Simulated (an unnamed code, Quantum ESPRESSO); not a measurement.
# Charging W(110), 4 layers, one monolayer of Cl on longbridge sites, part 3 of 6

Aim: potential against charge for W(110), 4 layers, one monolayer of Cl on longbridge sites facing a metal electrode, and the capacitance that follows.

Quantum ESPRESSO 7.5; plane-wave DFT, PBE, GBRV ultrasoft pseudopotentials; geometry by the unnamed code with PAW datasets.

So far. Step 3 (Ground state: charge -0.0212 e): Inside the slab this potential holds the local part of the pseudopotentials, which can be repulsive at the nuclei; only its value in the vacuum has a meaning of its own. Step 3 (Ground state: charge -0.0212 e): Gauss's law asks for a slope of 180.95 q/A = -0.543 eV/Å in the gap; the run gives -0.543.

## (4) Ground state: charge -0.0106 e

The charge is stepped; where the run before has converged, its density is the start.

Contents of q1.in:

```
&control
  prefix = 'q1'
  outdir = './out'
  pseudo_dir = './pseudo'
  calculation = 'scf'
  tprnfor = .true.
/
&system
  ibrav = 0
  nat = 5
  ntyp = 2
  ecutwfc = 40
  ecutrho = 200
  occupations = 'smearing'
  smearing = 'mv'
  degauss = 0.02
  assume_isolated = 'esm'
  esm_bc = 'bc3'
  tot_charge = -0.0106
/
&electrons
  conv_thr = 1e-08
  mixing_beta = 0.4
  electron_maxstep = 120
  mixing_mode = 'local-TF'
  startingpot = 'file'
/
ATOMIC_SPECIES
  W   183.8400  w_pbe_v1.2.uspp.F.UPF
  Cl  35.4500  cl_pbe_v1.4.uspp.F.UPF
CELL_PARAMETERS angstrom
  2.23445742850000 -1.58000000000000 0.00000000000000
  2.23445742850000 1.58000000000000 0.00000000000000
  0.00000000000000 0.00000000000000 24.70337228560000
ATOMIC_POSITIONS crystal
  W   0.000000000000 0.000000000000 -0.057664045120
  W   0.500000000000 0.500000000000 0.032787469080
  W   -0.000000000000 0.000000000000 0.124380683979
  W   0.500000000000 0.500000000000 0.215303411980
  Cl  0.000000000000 -0.000000000000 0.295890629408
K_POINTS automatic
  10 10 1 0 0 0
```

The run is started by

```
$ cp -r out/q0.save out/q1.save
$ OMP_NUM_THREADS=1 mpirun -n 2 pw.x -nk 2 -in q1.in > q1.out
```

The program printed:

```text
[banner, memory and clock lines left out]
Program PWSCF v.7.5 starts
[...]
Message from routine setup:
[...]
number of electrons       =        63.01
     number of Kohn-Sham states=           38
     kinetic-energy cutoff     =      40.0000  Ry
     charge density cutoff     =     200.0000  Ry
[...]
number of k points=    31  Marzari-Vanderbilt smearing, width (Ry)=  0.0200
[...]
Dense  grid:    56249 G-vectors     FFT dimensions: (  24,  24, 216)
[...]
The initial density is read from file :
[...]
negative rho (up, down):  2.807E-01 0.000E+00
     Starting wfcs are   56 randomized atomic wfcs
[...]
negative rho (up, down):  2.811E-01 0.000E+00
[...]
estimated scf accuracy    <       1.91858924 Ry
[...]
negative rho (up, down):  2.813E-01 0.000E+00
[...]
estimated scf accuracy    <       0.16468583 Ry
[...]
negative rho (up, down):  2.814E-01 0.000E+00
[...]
estimated scf accuracy    <       0.01992032 Ry
[...]
negative rho (up, down):  2.809E-01 0.000E+00
[...]
estimated scf accuracy    <       0.02256183 Ry
[...]
negative rho (up, down):  2.806E-01 0.000E+00
[...]
estimated scf accuracy    <       0.02295576 Ry
[...]
negative rho (up, down):  2.802E-01 0.000E+00
[...]
estimated scf accuracy    <       0.00631251 Ry
[...]
negative rho (up, down):  2.804E-01 0.000E+00
[...]
estimated scf accuracy    <       0.00296912 Ry
[...]
negative rho (up, down):  2.803E-01 0.000E+00
[...]
estimated scf accuracy    <       0.00411413 Ry
[...]
negative rho (up, down):  2.802E-01 0.000E+00
[...]
estimated scf accuracy    <       0.00104130 Ry
[...]
negative rho (up, down):  2.802E-01 0.000E+00
[...]
estimated scf accuracy    <       0.00115879 Ry
[...]
negative rho (up, down):  2.802E-01 0.000E+00
[...]
estimated scf accuracy    <       0.00113510 Ry
[...]
negative rho (up, down):  2.803E-01 0.000E+00
[...]
estimated scf accuracy    <       0.00082529 Ry
[...]
negative rho (up, down):  2.804E-01 0.000E+00
[...]
estimated scf accuracy    <       0.00028555 Ry
[...]
negative rho (up, down):  2.804E-01 0.000E+00
[...]
estimated scf accuracy    <       0.00023340 Ry
[...]
negative rho (up, down):  2.805E-01 0.000E+00
[...]
estimated scf accuracy    <       0.00037982 Ry
[...]
negative rho (up, down):  2.806E-01 0.000E+00
[...]
estimated scf accuracy    <       0.00026227 Ry
[...]
negative rho (up, down):  2.807E-01 0.000E+00
[...]
estimated scf accuracy    <       0.00000138 Ry
[...]
negative rho (up, down):  2.807E-01 0.000E+00
[...]
estimated scf accuracy    <       0.00002254 Ry
[...]
negative rho (up, down):  2.807E-01 0.000E+00
[...]
estimated scf accuracy    <       0.00001362 Ry
[...]
negative rho (up, down):  2.807E-01 0.000E+00
[...]
estimated scf accuracy    <       0.00001351 Ry
[...]
negative rho (up, down):  2.807E-01 0.000E+00
[...]
estimated scf accuracy    <       0.00000092 Ry
[...]
negative rho (up, down):  2.807E-01 0.000E+00
[...]
estimated scf accuracy    <       0.00000058 Ry
[...]
negative rho (up, down):  2.807E-01 0.000E+00
[...]
estimated scf accuracy    <       0.00000123 Ry
[...]
negative rho (up, down):  2.807E-01 0.000E+00
[...]
estimated scf accuracy    <       0.00000044 Ry
[...]
negative rho (up, down):  2.807E-01 0.000E+00
[...]
estimated scf accuracy    <       0.00000013 Ry
[...]
negative rho (up, down):  2.807E-01 0.000E+00
[...]
estimated scf accuracy    <       0.00000003 Ry
[...]
negative rho (up, down):  2.807E-01 0.000E+00
[...]
estimated scf accuracy    <       0.00000004 Ry
[...]
negative rho (up, down):  2.807E-01 0.000E+00
[...]
estimated scf accuracy    <       0.00000003 Ry
[...]
negative rho (up, down):  2.807E-01 0.000E+00
[...]
estimated scf accuracy    <       0.00000001 Ry
[...]
negative rho (up, down):  2.807E-01 0.000E+00
[...]
the Fermi energy is    -3.4625 ev
!    total energy              =    -669.67424699 Ry
     estimated scf accuracy    <          1.7E-09 Ry
     smearing contrib. (-TS)   =       0.00005899 Ry
     internal energy E=F+TS    =    -669.67430598 Ry
[...]
one-electron contribution =  -60729.56947290 Ry
     hartree contribution      =   30345.91629097 Ry
     xc contribution           =    -174.40515295 Ry
     ewald contribution        =   29888.38402892 Ry
     convergence has been achieved in  30 iterations
     negative rho (up, down):  2.807E-01 0.000E+00
[...]
Total force =     0.021583     Total SCF correction =     0.000401
[...]
```

This step gave:

* Fermi energy: -3.462 eV
* vacuum line at the lower end of the cell, over the Fermi level: 4.915 eV
* slope of the potential above: -0.2716 eV/Å
* vacuum line at the upper end of the cell, over the Fermi level: 3.462 eV

The electrode's potential over the Fermi level goes from 2.361 to 3.462 eV, the far face's from 4.906 to 4.915 eV.

## (5) SCF with pw.x

q2.in, as its differences from the input of step 4:

```diff
@@ -1,3 +1,3 @@
 &control
-  prefix = 'q1'
+  prefix = 'q2'
   outdir = './out'
@@ -18,3 +18,3 @@
   esm_bc = 'bc3'
-  tot_charge = -0.0106
+  tot_charge = 0.0
 /
```

The run is started by

```
$ cp -r out/q1.save out/q2.save
$ OMP_NUM_THREADS=1 mpirun -n 2 pw.x -nk 2 -in q2.in > q2.out
```

The program printed:

```text
[banner, memory and clock lines left out]
Program PWSCF v.7.5 starts
[...]
Message from routine setup:
[...]
number of electrons       =        63.00
     number of Kohn-Sham states=           38
     kinetic-energy cutoff     =      40.0000  Ry
     charge density cutoff     =     200.0000  Ry
[...]
number of k points=    31  Marzari-Vanderbilt smearing, width (Ry)=  0.0200
[...]
Dense  grid:    56249 G-vectors     FFT dimensions: (  24,  24, 216)
[...]
The initial density is read from file :
[...]
negative rho (up, down):  2.807E-01 0.000E+00
     Starting wfcs are   56 randomized atomic wfcs
[...]
negative rho (up, down):  2.811E-01 0.000E+00
[...]
estimated scf accuracy    <       1.91666449 Ry
[...]
negative rho (up, down):  2.813E-01 0.000E+00
[...]
estimated scf accuracy    <       0.15519781 Ry
[...]
negative rho (up, down):  2.814E-01 0.000E+00
[...]
estimated scf accuracy    <       0.01910420 Ry
[...]
negative rho (up, down):  2.809E-01 0.000E+00
[...]
estimated scf accuracy    <       0.02288594 Ry
[...]
negative rho (up, down):  2.806E-01 0.000E+00
[...]
estimated scf accuracy    <       0.02375453 Ry
[...]
negative rho (up, down):  2.802E-01 0.000E+00
[...]
estimated scf accuracy    <       0.00687523 Ry
[...]
negative rho (up, down):  2.804E-01 0.000E+00
[...]
estimated scf accuracy    <       0.00230634 Ry
[...]
negative rho (up, down):  2.803E-01 0.000E+00
[...]
estimated scf accuracy    <       0.00498437 Ry
[...]
negative rho (up, down):  2.802E-01 0.000E+00
[...]
estimated scf accuracy    <       0.00031776 Ry
[...]
negative rho (up, down):  2.802E-01 0.000E+00
[...]
estimated scf accuracy    <       0.00135224 Ry
[...]
negative rho (up, down):  2.802E-01 0.000E+00
[...]
estimated scf accuracy    <       0.00141371 Ry
[...]
negative rho (up, down):  2.802E-01 0.000E+00
[...]
estimated scf accuracy    <       0.00097075 Ry
[...]
negative rho (up, down):  2.803E-01 0.000E+00
[...]
estimated scf accuracy    <       0.00061007 Ry
[...]
negative rho (up, down):  2.804E-01 0.000E+00
[...]
estimated scf accuracy    <       0.00068209 Ry
[...]
negative rho (up, down):  2.804E-01 0.000E+00
[...]
estimated scf accuracy    <       0.00007972 Ry
[...]
negative rho (up, down):  2.805E-01 0.000E+00
[...]
estimated scf accuracy    <       0.00015360 Ry
[...]
negative rho (up, down):  2.804E-01 0.000E+00
[...]
estimated scf accuracy    <       0.00018185 Ry
[...]
negative rho (up, down):  2.806E-01 0.000E+00
[...]
estimated scf accuracy    <       0.00014837 Ry
[...]
negative rho (up, down):  2.807E-01 0.000E+00
[...]
estimated scf accuracy    <       0.00003479 Ry
[...]
negative rho (up, down):  2.807E-01 0.000E+00
[...]
estimated scf accuracy    <       0.00000437 Ry
[...]
negative rho (up, down):  2.807E-01 0.000E+00
[...]
estimated scf accuracy    <       0.00002129 Ry
[...]
negative rho (up, down):  2.807E-01 0.000E+00
[...]
estimated scf accuracy    <       0.00000150 Ry
[...]
negative rho (up, down):  2.807E-01 0.000E+00
[...]
estimated scf accuracy    <       0.00000123 Ry
[...]
negative rho (up, down):  2.808E-01 0.000E+00
[...]
estimated scf accuracy    <       0.00000005 Ry
[...]
negative rho (up, down):  2.808E-01 0.000E+00
[...]
estimated scf accuracy    <       0.00000018 Ry
[...]
negative rho (up, down):  2.808E-01 0.000E+00
[...]
estimated scf accuracy    <       0.00000009 Ry
[...]
negative rho (up, down):  2.808E-01 0.000E+00
[...]
estimated scf accuracy    <       0.00000001 Ry
[...]
negative rho (up, down):  2.808E-01 0.000E+00
[...]
the Fermi energy is    -4.5722 ev
!    total energy              =    -669.67104549 Ry
     estimated scf accuracy    <          2.5E-09 Ry
     smearing contrib. (-TS)   =       0.00001977 Ry
     internal energy E=F+TS    =    -669.67106527 Ry
[...]
one-electron contribution =  -60724.43856233 Ry
     hartree contribution      =   30340.78140699 Ry
     xc contribution           =    -174.39793884 Ry
     ewald contribution        =   29888.38402892 Ry
     convergence has been achieved in  28 iterations
     negative rho (up, down):  2.808E-01 0.000E+00
[...]
Total force =     0.021465     Total SCF correction =     0.000297
[...]
```

Numbers from this step:

```
Fermi energy                                                   : -4.572 eV
vacuum line at the lower end of the cell, over the Fermi level : 4.911 eV
slope of the potential above                                   : 1.91e-4 eV/Å
vacuum line at the upper end of the cell, over the Fermi level : 4.572 eV
```

The run needed 28 iterations to bring the estimated error under 1e-08 Ry.

The electrode's potential over the Fermi level goes from 3.462 to 4.572 eV, the far face's from 4.915 to 4.911 eV.

## (6) SCF with pw.x: charge 0.0106 e

q3.in, as its differences from the input of step 5:

```diff
@@ -1,3 +1,3 @@
 &control
-  prefix = 'q2'
+  prefix = 'q3'
   outdir = './out'
@@ -18,3 +18,3 @@
   esm_bc = 'bc3'
-  tot_charge = 0.0
+  tot_charge = 0.0106
 /
```

The run is started by

```
$ cp -r out/q2.save out/q3.save
$ OMP_NUM_THREADS=1 mpirun -n 2 pw.x -nk 2 -in q3.in > q3.out
```

The program printed:

```text
[banner, memory and clock lines left out]
Program PWSCF v.7.5 starts
[...]
Message from routine setup:
[...]
number of electrons       =        62.99
     number of Kohn-Sham states=           38
     kinetic-energy cutoff     =      40.0000  Ry
     charge density cutoff     =     200.0000  Ry
[...]
number of k points=    31  Marzari-Vanderbilt smearing, width (Ry)=  0.0200
[...]
Dense  grid:    56249 G-vectors     FFT dimensions: (  24,  24, 216)
[...]
The initial density is read from file :
[...]
negative rho (up, down):  2.807E-01 0.000E+00
     Starting wfcs are   56 randomized atomic wfcs
[...]
negative rho (up, down):  2.811E-01 0.000E+00
[...]
estimated scf accuracy    <       1.95306174 Ry
[...]
negative rho (up, down):  2.813E-01 0.000E+00
[...]
estimated scf accuracy    <       0.15807462 Ry
[...]
negative rho (up, down):  2.815E-01 0.000E+00
[...]
estimated scf accuracy    <       0.01888408 Ry
[...]
negative rho (up, down):  2.809E-01 0.000E+00
[...]
estimated scf accuracy    <       0.02781087 Ry
[...]
negative rho (up, down):  2.806E-01 0.000E+00
[...]
estimated scf accuracy    <       0.01592523 Ry
[...]
negative rho (up, down):  2.803E-01 0.000E+00
[...]
estimated scf accuracy    <       0.00421966 Ry
[...]
negative rho (up, down):  2.804E-01 0.000E+00
[...]
estimated scf accuracy    <       0.00356679 Ry
[...]
negative rho (up, down):  2.803E-01 0.000E+00
[...]
estimated scf accuracy    <       0.00247429 Ry
[...]
negative rho (up, down):  2.803E-01 0.000E+00
[...]
estimated scf accuracy    <       0.00175159 Ry
[...]
negative rho (up, down):  2.803E-01 0.000E+00
[...]
estimated scf accuracy    <       0.00097685 Ry
[...]
negative rho (up, down):  2.803E-01 0.000E+00
[...]
estimated scf accuracy    <       0.00071905 Ry
[...]
negative rho (up, down):  2.805E-01 0.000E+00
[...]
estimated scf accuracy    <       0.00024996 Ry
[...]
negative rho (up, down):  2.805E-01 0.000E+00
[...]
estimated scf accuracy    <       0.00020641 Ry
[...]
negative rho (up, down):  2.806E-01 0.000E+00
[...]
estimated scf accuracy    <       0.00031570 Ry
[...]
negative rho (up, down):  2.806E-01 0.000E+00
[...]
estimated scf accuracy    <       0.00020386 Ry
[...]
negative rho (up, down):  2.807E-01 0.000E+00
[...]
estimated scf accuracy    <       0.00000081 Ry
[...]
negative rho (up, down):  2.807E-01 0.000E+00
[...]
estimated scf accuracy    <       0.00001041 Ry
[...]
negative rho (up, down):  2.807E-01 0.000E+00
[...]
estimated scf accuracy    <       0.00000330 Ry
[...]
negative rho (up, down):  2.808E-01 0.000E+00
[...]
estimated scf accuracy    <       0.00000267 Ry
[...]
negative rho (up, down):  2.808E-01 0.000E+00
[...]
estimated scf accuracy    <       0.00000034 Ry
[...]
negative rho (up, down):  2.808E-01 0.000E+00
[...]
estimated scf accuracy    <       0.00000028 Ry
[...]
negative rho (up, down):  2.808E-01 0.000E+00
[...]
estimated scf accuracy    <       0.00000001 Ry
[...]
negative rho (up, down):  2.808E-01 0.000E+00
[...]
estimated scf accuracy    <       0.00000002 Ry
[...]
negative rho (up, down):  2.808E-01 0.000E+00
[...]
estimated scf accuracy    <       0.00000002 Ry
[...]
negative rho (up, down):  2.808E-01 0.000E+00
[...]
estimated scf accuracy    <       0.00000002 Ry
[...]
negative rho (up, down):  2.808E-01 0.000E+00
[...]
estimated scf accuracy    <       0.00000001 Ry
[...]
negative rho (up, down):  2.808E-01 0.000E+00
[...]
the Fermi energy is    -5.6891 ev
!    total energy              =    -669.66700623 Ry
     estimated scf accuracy    <          7.9E-09 Ry
     smearing contrib. (-TS)   =      -0.00002078 Ry
     internal energy E=F+TS    =    -669.66698545 Ry
[...]
one-electron contribution =  -60719.29048755 Ry
     hartree contribution      =   30335.63002894 Ry
     xc contribution           =    -174.39055576 Ry
     ewald contribution        =   29888.38402892 Ry
     convergence has been achieved in  27 iterations
     negative rho (up, down):  2.808E-01 0.000E+00
[...]
Total force =     0.021623     Total SCF correction =     0.000655
[...]
```

This step gave:

* Fermi energy: -5.689 eV
* vacuum line at the lower end of the cell, over the Fermi level: 4.916 eV
* slope of the potential above: 0.2721 eV/Å
* vacuum line at the upper end of the cell, over the Fermi level: 5.689 eV

The electrode's potential over the Fermi level goes from 4.572 to 5.689 eV, the far face's from 4.911 to 4.916 eV.

## (7) Self-consistent run: charge 0.0212 e

q4.in, as its differences from the input of step 6:

```diff
@@ -1,3 +1,3 @@
 &control
-  prefix = 'q3'
+  prefix = 'q4'
   outdir = './out'
@@ -18,3 +18,3 @@
   esm_bc = 'bc3'
-  tot_charge = 0.0106
+  tot_charge = 0.0212
 /
```

The run is started by

```
$ cp -r out/q3.save out/q4.save
$ OMP_NUM_THREADS=1 mpirun -n 2 pw.x -nk 2 -in q4.in > q4.out
```

The program printed:

```text
[banner, memory and clock lines left out]
Program PWSCF v.7.5 starts
[...]
Message from routine setup:
[...]
number of electrons       =        62.98
     number of Kohn-Sham states=           38
     kinetic-energy cutoff     =      40.0000  Ry
     charge density cutoff     =     200.0000  Ry
[...]
number of k points=    31  Marzari-Vanderbilt smearing, width (Ry)=  0.0200
[...]
Dense  grid:    56249 G-vectors     FFT dimensions: (  24,  24, 216)
[...]
The initial density is read from file :
[...]
negative rho (up, down):  2.808E-01 0.000E+00
     Starting wfcs are   56 randomized atomic wfcs
[...]
negative rho (up, down):  2.811E-01 0.000E+00
[...]
estimated scf accuracy    <       1.96511717 Ry
[...]
negative rho (up, down):  2.813E-01 0.000E+00
[...]
estimated scf accuracy    <       0.15455308 Ry
[...]
negative rho (up, down):  2.815E-01 0.000E+00
[...]
estimated scf accuracy    <       0.01858482 Ry
[...]
negative rho (up, down):  2.809E-01 0.000E+00
[...]
estimated scf accuracy    <       0.02777531 Ry
[...]
negative rho (up, down):  2.806E-01 0.000E+00
[...]
estimated scf accuracy    <       0.01340997 Ry
[...]
negative rho (up, down):  2.802E-01 0.000E+00
[...]
estimated scf accuracy    <       0.00297484 Ry
[...]
negative rho (up, down):  2.804E-01 0.000E+00
[...]
estimated scf accuracy    <       0.00376265 Ry
[...]
negative rho (up, down):  2.803E-01 0.000E+00
[...]
estimated scf accuracy    <       0.00235462 Ry
[...]
negative rho (up, down):  2.803E-01 0.000E+00
[...]
estimated scf accuracy    <       0.00187508 Ry
[...]
negative rho (up, down):  2.804E-01 0.000E+00
[...]
estimated scf accuracy    <       0.00123197 Ry
[...]
negative rho (up, down):  2.804E-01 0.000E+00
[...]
estimated scf accuracy    <       0.00080326 Ry
[...]
negative rho (up, down):  2.805E-01 0.000E+00
[...]
estimated scf accuracy    <       0.00026916 Ry
[...]
negative rho (up, down):  2.806E-01 0.000E+00
[...]
estimated scf accuracy    <       0.00020857 Ry
[...]
negative rho (up, down):  2.807E-01 0.000E+00
[...]
estimated scf accuracy    <       0.00007299 Ry
[...]
negative rho (up, down):  2.807E-01 0.000E+00
[...]
estimated scf accuracy    <       0.00001236 Ry
[...]
negative rho (up, down):  2.806E-01 0.000E+00
[...]
estimated scf accuracy    <       0.00005252 Ry
[...]
negative rho (up, down):  2.807E-01 0.000E+00
[...]
estimated scf accuracy    <       0.00002951 Ry
[...]
negative rho (up, down):  2.808E-01 0.000E+00
[...]
estimated scf accuracy    <       0.00000121 Ry
[...]
negative rho (up, down):  2.808E-01 0.000E+00
[...]
estimated scf accuracy    <       0.00000043 Ry
[...]
negative rho (up, down):  2.808E-01 0.000E+00
[...]
estimated scf accuracy    <       0.00000075 Ry
[...]
negative rho (up, down):  2.808E-01 0.000E+00
[...]
estimated scf accuracy    <       0.00000202 Ry
[...]
negative rho (up, down):  2.808E-01 0.000E+00
[...]
estimated scf accuracy    <       0.00000099 Ry
[...]
negative rho (up, down):  2.808E-01 0.000E+00
[...]
estimated scf accuracy    <       0.00000012 Ry
[...]
negative rho (up, down):  2.808E-01 0.000E+00
[...]
estimated scf accuracy    <       0.00000009 Ry
[...]
negative rho (up, down):  2.808E-01 0.000E+00
[...]
estimated scf accuracy    <       0.00000003 Ry
[...]
negative rho (up, down):  2.808E-01 0.000E+00
[...]
the Fermi energy is    -6.8132 ev
!    total energy              =    -669.66211049 Ry
     estimated scf accuracy    <          9.8E-09 Ry
     smearing contrib. (-TS)   =      -0.00006226 Ry
     internal energy E=F+TS    =    -669.66204823 Ry
[...]
one-electron contribution =  -60714.09268352 Ry
     hartree contribution      =   30330.42956718 Ry
     xc contribution           =    -174.38296081 Ry
     ewald contribution        =   29888.38402892 Ry
     convergence has been achieved in  26 iterations
     negative rho (up, down):  2.808E-01 0.000E+00
[...]
Total force =     0.022109     Total SCF correction =     0.000586
[...]
```

Numbers from this step:

| Quantity | Value |
| --- | --- |
| Fermi energy | -6.813 eV |
| vacuum line at the lower end of the cell, over the Fermi level | 4.912 eV |
| slope of the potential above | 0.5440 eV/Å |
| vacuum line at the upper end of the cell, over the Fermi level | 6.813 eV |

The electrode's potential over the Fermi level goes from 5.689 to 6.813 eV, the far face's from 4.916 to 4.912 eV.

(Continued in part 4 of 6.)

[Logs are printed without paths, hosts, clocks, repeated set-up lines and the standing remarks that a program may print on its own settings, such as how far it seeks lower states.]

[Hosts, paths, dates, database ids (printed as entryN), source tags and the programs' standing remarks are cut or masked in the printed files.]

[Maps of the electrostatic potential energy from the unnamed code leave out the sawtooth potential of an applied field or a dipole correction, so their vacuum need not be flat; planar profiles and work functions include it.]
